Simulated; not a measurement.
# Sensitivity of the G0W0 gap of In2S3 (alpha (ferroelectric) quintuple layer)

Aim: change settings of a G0W0 run on In2S3 (alpha (ferroelectric) quintuple layer) and see what moves.

Main program and level: unnamed code; G0W0 on PBE, plane waves, PAW; PAW set soft_1.

In doubt: GW ran without a cut-off Coulomb interaction for the vacuum (step 4), so the values of those runs are not to be relied on.

## Step 1: The starting structure

The cell holds 5 atoms: 3 S and 2 In. Cell: a = 3.928 Å, b = 3.928 Å, c = 36.000 Å, α = 90.0°, β = 90.0°, γ = 120.0°. Vacuum lies along c.

The structure was relaxed with PBE. The runs that relaxed it are not among those shown. The Coulomb interaction is cut off across the vacuum.

## Step 2: The base run: 3×3×1 mesh, 266 empty bands, screening to 39 eV, PAW set soft_1 files

Now the one-shot GW correction: screening in the RPA, then the self-energy of the levels asked for. This step takes PAW set soft_1 files.

Input file input.yaml:

```yaml
crystal:
  lattice:
    - [3.9282506476, 0.0, 0.0]
    - [-1.9641253238, 3.4019648532, 0.0]
    - [0.0, 0.0, 36.0]
  atoms:
    - { symbol: S, position: [0.0, 0.0, 0.5887196064] }
    - { symbol: In, position: [0.3333333333, 0.6666666667, 0.556910263] }
    - { symbol: S, position: [0.3333333333, 0.6666666667, 0.4899524445] }
    - { symbol: In, position: [0.6666666667, 0.3333333333, 0.4447560755] }
    - { symbol: S, position: [0.0, 0.0, 0.4112803936] }
  periodic: [true, true, false]
kpoints:
  mp_grid: { grid: [3, 3, 1] }
hamiltonian:
  xc: pbe
  pseudopotentials: { kind: paw, paw: { folder: soft_1 } }
scf:
  occupations: { method: fixed }
gw:
  n_empty_bands: 266
  ecut_chi: 39.0
  qp_bands: [v2, c2]
  qp_kpoints: band_edges
  screening: { model: contour_deformation }
```

Command:

```
> dft run input.yaml --threads 4 --pin off --max-ram 17510MiB --backend cpu --events-out ev --progress --plain --runs-dir out
```

Numbers of over 12 decimals in the logs are rounded to 6 here.

The log of the run:

```text
Engine: dft, aarch64-unknown-linux-gnu
Pseudopotentials: kind: paw
Pseudopotential: S, paw, valence charge 6, recommended cutoff 420 eV (normal), soft_1/S.paw
Pseudopotential: In, paw, valence charge 13, recommended cutoff 420 eV (normal), soft_1/In.paw
Functional definition: PBE
  parameter kappa = 0.804
  parameter beta = 0.066725
  exchange = pbe_x(kappa = kappa, mu = beta*pi^2/3)
  correlation = pbe_c(beta = beta)
Crystal: 5 atoms, lattice volume = 481.096 Å³
Basis set: ecut = 420 eV, 9529 PW (Γ)
Bands: 27, of which v1, the nominal top of the filled ones, is band 22 counted from 1 (21 counted from 0)
Symmetry: 6 space group operations
Space group: P3m1 (ITA 156), of the structure as read, at distance tolerance 7.8e-5 Å
k-points: 3 of 9 (time reversal used)
Non-local potential: S, projectors of the file, l = 0: 2, l = 1: 2, l = 2: 1
Non-local potential: In, projectors of the file, l = 0: 2, l = 1: 2, l = 2: 2, l = 3: 1
PAW form: soft (Blöchl's): semilocal exchange-correlation on the pseudo side does not see the compensation charge
PAW one-centre angular grid: S, 110 points (default); XC on 64 Gauss nodes
PAW one-centre angular grid: In, 590 points (default); XC on 64 Gauss nodes
Initial density: superposition of atomic densities (neutral atoms: chi_scale 0, normalization atom)
Initial wavefunctions: pseudopotential atomic-orbital guess
Functional: x = pbe(κ = 0.804, μ = 0.219515), c = pbe(β = 0.066725)
SCF iter   1: F=—  HF=-13905.815947 eV  |F-HF|=—  |Δ(HF+E_count)|=         —  Δρ=2.17e-2  dr2=5.09e0  ethr=3.10e-3  ⟨swp⟩=7.7  Hψ=451  notcnv=0  defer=9
preconditioner: auto → Resta (q_TF=auto, 1.831 Å⁻¹)  ε∞=1.8  [insulator: Δε(μ)=2.351 eV  Ē_g=12.739 eV  n_scr=20 (ndim 8)  ℏωp=11.2 eV  f_vac=0.715  ε∞_Penn≈1.8  vacuum switching on, ρ_ref=1.2e-2 e/Å³]
SCF iter   2: F=—  HF=-13904.777688 eV  |F-HF|=—  |Δ(HF+E_count)|=    1.04e0  Δρ=1.18e-2  dr2=8.06e0  ethr=3.10e-3  ⟨swp⟩=5.7  Hψ=261  notcnv=0  defer=9
SCF iter   3: F=—  HF=-13905.050138 eV  |F-HF|=—  |Δ(HF+E_count)|=   2.72e-1  Δρ=1.01e-2  dr2=5.27e0  ethr=3.10e-3  ⟨swp⟩=6.3  Hψ=219  notcnv=0  defer=9
SCF iter   4: F=—  HF=-13904.639233 eV  |F-HF|=—  |Δ(HF+E_count)|=   4.11e-1  Δρ=6.42e-3  dr2=1.78e0  ethr=3.10e-3  ⟨swp⟩=3.3  Hψ=118  notcnv=0  defer=9
SCF iter   5: F=—  HF=-13904.459745 eV  |F-HF|=—  |Δ(HF+E_count)|=   1.79e-1  Δρ=2.15e-3  dr2=1.70e-1  ethr=3.10e-3  ⟨swp⟩=2.7  Hψ=127  notcnv=0  defer=9
SCF iter   6: F=—  HF=-13904.434424 eV  |F-HF|=—  |Δ(HF+E_count)|=   2.53e-2  Δρ=8.25e-4  dr2=9.66e-3  ethr=3.86e-4  ⟨swp⟩=4.7  Hψ=175  notcnv=0  defer=9
SCF iter   7: F=—  HF=-13904.434017 eV  |F-HF|=—  |Δ(HF+E_count)|=   4.08e-4  Δρ=4.04e-4  dr2=1.31e-3  ethr=2.19e-5  ⟨swp⟩=3.3  Hψ=178  notcnv=0  defer=9
[...]
SCF 1 converged in 11 iterations: F = -13904.433830 eV  dr2 = 4.51e-8
[...]
NSCF: frozen V_eff on 3 k-points
G₀W₀ screening: q 1/3
[... further progress lines ...]
NSCF: frozen V_eff on 1 k-points
SCF converged after 11 iterations
Free energy (F): -13904.433830 eV
Harris-Foulkes:  -13904.433830 eV  (|F-HF|=2.91e-8)
Internal energy: -13904.433830 eV  (E = F + TS)
E sigma→0 (E₀):  -13904.433830 eV
Fermi energy:    -6.338795 eV
--- Per-component energies (eV) ---
  E_band       = -665.259740
  E_kinetic    = 752.526556
  E_local      = -85554.016679  (includes V_loc(G=0)·N_el)
  E_nonlocal   = 759.428388
  E_hartree    = 42194.233356
  E_xc         = -549.201274
  E_vxc        = -422.624163  (∫ρ·V_xc dr)
  E_paw        = -10248.400886  (= ΣΔE_a)
  E_vpaw       = -589.035486  (= ΣTr[D̂ρ^β])
  E_aug_tail   = 0.000292  (compensation charges beyond the density's cutoff)
  E_ewald      = 38740.996417
  E_smearing   = -0.000000  (= −TS)
  E_closure    = -0.000000  (closes the sum)
  Σ components = -13904.433830   (vs F -13904.433830, Δ=0.00e0)
--- Band table (eV) ---
  k-point 0: bands = [... 18 lower, -6.6468, -6.6468, -6.3502, -6.3502, -5.1112, -3.6673, -2.0458 (-2.0458°), -1.0811, ... 1 higher]
  k-point 1: bands = [... 18 lower, -7.8033, -7.6850, -6.7568, -6.3388, -3.9993, -3.4363, -2.6244, -0.8728, ... 1 higher]
  k-point 2: bands = [... 18 lower, -8.2983, -8.2262, -7.6097, -6.4316, -3.3556, -3.2044, -1.8083, -0.9006, ... 1 higher]
  ° read free of the cell's end (the report's vacuum.weakly_bound_levels)
--- G₀W₀: contour deformation, 6 samples at zero and on the imaginary axis and 1 off it, 9 q-points, 266 empty bands' worth ---
  eigenvalues of the whole cell's RPA ε∞ on this k-mesh (on a slab, of 1 + 4πα/V) = 1.2117, 3.3620, 3.3620; static W/v taken at q = 0 is 0.450727
  bands read: the sum over 288 bands ends inside a degenerate multiplet in 1 slot, whose members it reads at an even weight; the widest, k=0: bands 288 to 289 (counted from 1) at 1/2 each
  gw.qp_kpoints: band_edges: 3 of 3 stored k-points solved, in 1 pass; an edge of the gap read off the rows below is read off those points alone
    ik  band        ε_KS         Σx   Σc(E_QP)       V_xc       Z   E_QP_lin       E_QP  E_QP is
     0    21     -6.3502   -18.8775     2.7036   -15.9686  0.7115    -6.5570    -6.5554  root
     0    22     -6.3502   -18.8775     2.7036   -15.9686  0.7115    -6.5570    -6.5554  root
     0    23     -5.1112    -9.9709    -2.9676   -13.5371  0.7527    -4.5002    -4.5126  root
     0    24     -3.6673    -9.6942    -3.5131   -13.9996  0.7511    -2.8479    -2.8750  root
     1    21     -6.7568   -17.3463     2.6755   -14.4781  0.6931    -6.9514    -6.9495  root
     1    22     -6.3388   -18.5276     2.6630   -15.6619  0.7167    -6.5429    -6.5414  root
     1    23     -3.9993    -9.6296    -3.3575   -13.7831  0.7503    -3.1759    -3.2033  root
     1    24     -3.4363    -9.4953    -3.4257   -13.7081  0.7485    -2.6219    -2.6492  root
     2    21     -7.6097   -17.6028     2.5350   -14.8763  0.7351    -7.8055    -7.8012  root
     2    22     -6.4316   -17.6194     2.7069   -14.6947  0.7012    -6.6515    -6.6494  root
     2    23     -3.3556    -8.9028    -3.2881   -12.8686  0.7528    -2.6599    -2.6780  root
     2    24     -3.2044   -10.6433    -3.5011   -15.0902  0.7432    -2.2119    -2.2586  root
```

Wall time 33 s (4 threads of Arm Neoverse V2, shared host); peak memory 2.4 GiB.

The column dr2 measures how far the density is from self-consistency, as an energy; F and HF (Harris–Foulkes) agree once it is small.

This step gave:

| Quantity | Value |
| --- | --- |
| bands summed | 288 |
| plane waves in the screening matrix | 217 |
| q-points in the mesh | 9 |
| G0W0 gap on the mesh | 2.029 eV |
| k of the valence top | 0, 0.3333, 0 |
| k of the conduction bottom | 0, 0, 0 |
| starting gap on the mesh | 1.228 eV |
| Z at the valence top | 0.7167 |
| Z at the conduction bottom | 0.7527 |
| least direct G0W0 gap on the computed points | 2.043 eV |

The gap on the mesh goes from 1.23 eV to 2.03 eV, a correction of +0.80 eV. Between the two edge states, bare exchange in place of the xc potential would open the gap by 6.43 eV, and correlation takes back 5.63 eV.

## Step 3: Variant: taller cell

The cell differs from the one that the last finished run ended in (c 36.000 → 48.000 Å).

input.yaml, the sections that differ from step 2:

```yaml
crystal:
  lattice:
    - [3.9282506476, 0.0, 0.0]
    - [-1.9641253238, 3.4019648532, 0.0]
    - [0.0, 0.0, 48.0]
  atoms:
    - { symbol: S, position: [0.0, 0.0, 0.5665397048] }
    - { symbol: In, position: [0.3333333333, 0.6666666667, 0.5426826973] }
    - { symbol: S, position: [0.3333333333, 0.6666666667, 0.4924643334] }
    - { symbol: In, position: [0.6666666667, 0.3333333333, 0.4585670566] }
    - { symbol: S, position: [0.0, 0.0, 0.4334602952] }
  periodic: [true, true, false]
gw:
  n_empty_bands: 354
  ecut_chi: 39.0
  qp_bands: [v2, c2]
  qp_kpoints: band_edges
  screening: { model: contour_deformation }
# kpoints, hamiltonian, scf: as in step 2
```

The log of the run:

```text
[...]
Crystal: 5 atoms, lattice volume = 641.461 Å³
Basis set: ecut = 420 eV, 12713 PW (Γ)
Bands: 27, of which v1, the nominal top of the filled ones, is band 22 counted from 1 (21 counted from 0)
[... 1 set-up line as in the run before ...]
[...]
k-points: 3 of 9 (time reversal used)
[...]
SCF iter   1: F=—  HF=-13905.816077 eV  |F-HF|=—  |Δ(HF+E_count)|=         —  Δρ=1.88e-2  dr2=5.10e0  ethr=3.10e-3  ⟨swp⟩=8.0  Hψ=465  notcnv=0  defer=9
[...]
SCF iter  12: F=-13904.433918 eV  HF=-13904.433918 eV  |F-HF|=2.15e-8  |Δ(HF+E_count)|=   8.88e-8  Δρ=1.49e-6  dr2=3.95e-8  ethr=2.27e-10  ⟨swp⟩=23.3  Hψ=546  notcnv=0
SCF 1 converged in 12 iterations: F = -13904.433918 eV  dr2 = 3.95e-8
[...]
NSCF: frozen V_eff on 3 k-points
G₀W₀ screening: q 1/3
[... further progress lines ...]
[...]
SCF converged after 12 iterations
Free energy (F): -13904.433918 eV
[...]
Internal energy: -13904.433918 eV  (E = F + TS)
E sigma→0 (E₀):  -13904.433918 eV
Fermi energy:    -6.338728 eV
[...]
--- Band table (eV) ---
  k-point 0: bands = [... 18 lower, -6.6467, -6.6467, -6.3501, -6.3501, -5.1112, -3.6672, -2.0457 (-2.0457°), -1.0875, ... 1 higher]
  k-point 1: bands = [... 18 lower, -7.8033, -7.6849, -6.7568, -6.3387, -3.9992, -3.4362, -2.6243, -0.8727, ... 1 higher]
  k-point 2: bands = [... 18 lower, -8.2983, -8.2261, -7.6097, -6.4316, -3.3555, -3.2044, -1.8082, -0.9005, ... 1 higher]
  ° read free of the cell's end (the report's vacuum.weakly_bound_levels)
[...]
0    21     -6.3501   -18.8775     2.6995   -15.9687  0.7113    -6.5612    -6.5595  root
     0    22     -6.3501   -18.8775     2.6995   -15.9687  0.7113    -6.5612    -6.5595  root
     0    23     -5.1112    -9.9709    -2.9711   -13.5372  0.7526    -4.5038    -4.5160  root
     0    24     -3.6672    -9.6940    -3.5165   -13.9994  0.7510    -2.8515    -2.8783  root
     1    21     -6.7568   -17.3464     2.6733   -14.4782  0.6929    -6.9536    -6.9517  root
     1    22     -6.3387   -18.5276     2.6587   -15.6619  0.7166    -6.5472    -6.5456  root
     1    23     -3.9992    -9.6297    -3.3627   -13.7832  0.7502    -3.1815    -3.2084  root
     1    24     -3.4362    -9.4952    -3.4303   -13.7081  0.7484    -2.6268    -2.6537  root
     2    21     -7.6097   -17.6029     2.5318   -14.8764  0.7347    -7.8089    -7.8044  root
     2    22     -6.4316   -17.6195     2.7042   -14.6948  0.7010    -6.6543    -6.6522  root
     2    23     -3.3555    -8.9028    -3.2927   -12.8686  0.7527    -2.6646    -2.6824  root
     2    24     -3.2044   -10.6433    -3.5063   -15.0903  0.7431    -2.2178    -2.2637  root
```

Wall time 60 s (4 threads); peak memory 3.7 GiB; 3.7 min of CPU time.

The G0W0 gap on the mesh is 2.030 eV.

Against the base:

```tsv
setting	base	variant
empty bands	266	354
cell height (Å)	36.0	48.0
```

```tsv
quantity	variant	base
starting gap on the mesh	1.228	1.228
G0W0 gap on the mesh	2.030	2.029
least direct G0W0 gap on the computed points	2.043	2.043
Z at the valence top	0.717	0.717
Z at the conduction bottom	0.753	0.753
```

## Step 4: Variant: repeated sheets, Coulomb interaction not cut

The cell differs from the one that the last finished run ended in (c 48.000 → 14.400 Å).

input.yaml, the sections that differ from step 3:

```yaml
crystal:
  lattice:
    - [3.9282506476, 0.0, 0.0]
    - [-1.9641253238, 3.4019648532, 0.0]
    - [0.0, 0.0, 14.4]
  atoms:
    - { symbol: S, position: [0.0, 0.0, 0.721799016] }
    - { symbol: In, position: [0.3333333333, 0.6666666667, 0.6422756575] }
    - { symbol: S, position: [0.3333333333, 0.6666666667, 0.4748811112] }
    - { symbol: In, position: [0.6666666667, 0.3333333333, 0.3618901887] }
    - { symbol: S, position: [0.0, 0.0, 0.278200984] }
  periodic: [true, true, true]
gw:
  n_empty_bands: 106
  ecut_chi: 39.0
  qp_bands: [v2, c2]
  qp_kpoints: band_edges
  screening: { model: contour_deformation }
# kpoints, hamiltonian, scf: as in step 3
```

The log of the run:

```text
[...]
Crystal: 5 atoms, lattice volume = 192.438 Å³
Basis set: ecut = 420 eV, 3805 PW (Γ)
Bands: 27, of which v1, the nominal top of the filled ones, is band 22 counted from 1 (21 counted from 0)
[... 1 set-up line as in the run before ...]
[...]
k-points: 3 of 9 (time reversal used)
[...]
SCF iter   1: F=—  HF=-13905.819434 eV  |F-HF|=—  |Δ(HF+E_count)|=         —  Δρ=3.46e-2  dr2=4.81e0  ethr=3.10e-3  ⟨swp⟩=6.0  Hψ=371  notcnv=0  defer=9
[...]
SCF iter  10: F=-13904.443988 eV  HF=-13904.443988 eV  |F-HF|=2.16e-9  |Δ(HF+E_count)|=   1.58e-7  Δρ=2.25e-6  dr2=1.41e-8  ethr=2.27e-10  ⟨swp⟩=13.3  Hψ=365  notcnv=0
SCF 1 converged in 10 iterations: F = -13904.443988 eV  dr2 = 1.41e-8
[...]
G₀W₀ screening: q 1/3
[... further progress lines ...]
[...]
SCF converged after 10 iterations
Free energy (F): -13904.443988 eV
[...]
Internal energy: -13904.443988 eV  (E = F + TS)
E sigma→0 (E₀):  -13904.443988 eV
Fermi energy:    1.384502 eV
[...]
--- Band table (eV) ---
  k-point 0: bands = [... 18 lower, 1.0871, 1.0871, 1.3590, 1.3590, 2.6755, 4.0539, 5.6791, 6.8942, ... 1 higher]
  k-point 1: bands = [... 18 lower, -0.0327, 0.0373, 0.9438, 1.3845, 3.7844, 4.3051, 5.1557, 6.8540, ... 1 higher]
  k-point 2: bands = [... 18 lower, -0.5708, -0.4403, 0.1130, 1.2745, 4.3924, 4.5797, 5.9594, 6.8778, ... 1 higher]
[...]
0    21      1.3590   -18.9262     2.8424   -15.9672  0.7175     1.2420     1.2424  root
     0    22      1.3590   -18.9262     2.8424   -15.9672  0.7175     1.2420     1.2424  root
     0    23      2.6755    -9.6813    -3.1190   -13.5408  0.7576     3.4332     3.4160  root
     0    24      4.0539    -9.6187    -3.5372   -13.9768  0.7650     4.9080     4.8749  root
     1    21      0.9438   -17.5425     2.8839   -14.4785  0.6994     0.7623     0.7637  root
     1    22      1.3845   -18.6101     2.8193   -15.6603  0.7217     1.2535     1.2540  root
     1    23      3.7844    -9.5208    -3.4146   -13.8159  0.7553     4.6944     4.6649  root
     1    24      4.3051    -9.4366    -3.4764   -13.7729  0.7532     5.1935     5.1650  root
     2    21      0.1130   -17.8148     2.7408   -14.8953  0.7169    -0.0619    -0.0657  root
     2    22      1.2745   -17.7617     2.8867   -14.6994  0.7070     1.0977     1.0988  root
     2    23      4.3924    -8.8757    -3.3441   -12.9873  0.7571     5.1804     5.1598  root
     2    24      4.5797   -10.4415    -3.5865   -15.0796  0.7477     5.6836     5.6313  root
```

Wall time 3.9 s (4 threads); peak memory 0.65 GiB.

Against the base:

```tsv
setting	base	variant
empty bands	266	106
cell height (Å)	36.0	14.4
Coulomb cut-off	across the vacuum	none
```

```tsv
quantity	variant	base
starting gap on the mesh	1.291	1.228
G0W0 gap on the mesh	2.162	2.029
least direct G0W0 gap on the computed points	2.174	2.043
Z at the valence top	0.722	0.717
Z at the conduction bottom	0.758	0.753
```

## Step 5: Summary of results

| Quantity | Value |
| --- | --- |
| base | 2.03 eV, 33 s |
| taller cell | 2.03 eV, 60 s |
| repeated sheets, Coulomb interaction not cut | 2.16 eV, 3.9 s |

Taller cell: the gap moves by +0.001 eV. The variant differs from the base in empty bands and cell height together, so the change can't be laid to one of them. Repeated sheets, Coulomb interaction not cut: the gap moves by +0.13 eV and the time by a factor of 0.12; such settings are too crude to quote. The variant differs from the base in empty bands, cell height and Coulomb cut-off together, so the change can't be laid to one of them. All runs here use a coarse mesh and modest cutoffs; they test settings and are not final values. Mesh or cutoff lie under what a gap needs, so these runs test behaviour and cost; their gaps are not to be quoted. The mesh in the plane is coarse for a sheet; gap and any exciton binding can still move on denser ones. The many-body steps are scalar-relativistic: spin-orbit coupling is not in them.

[Paths, hosts, dates, memory and timing lines, banners, echoed tables and standing remarks are left out of the program output.]

[Logs are printed without paths, hosts, clocks, repeated set-up lines and the standing remarks that a program may print on its own settings, such as how far it seeks lower states.]

[Runs of the session that timed out or met a known fault of the program may be left out.]

[Cells called generated may have been cut or substituted from an entry of the Crystallography Open Database or the Materials Project.]

[Hosts, paths, dates, database ids (printed as entryN), source tags and the programs' standing remarks are cut or masked in the printed files.]
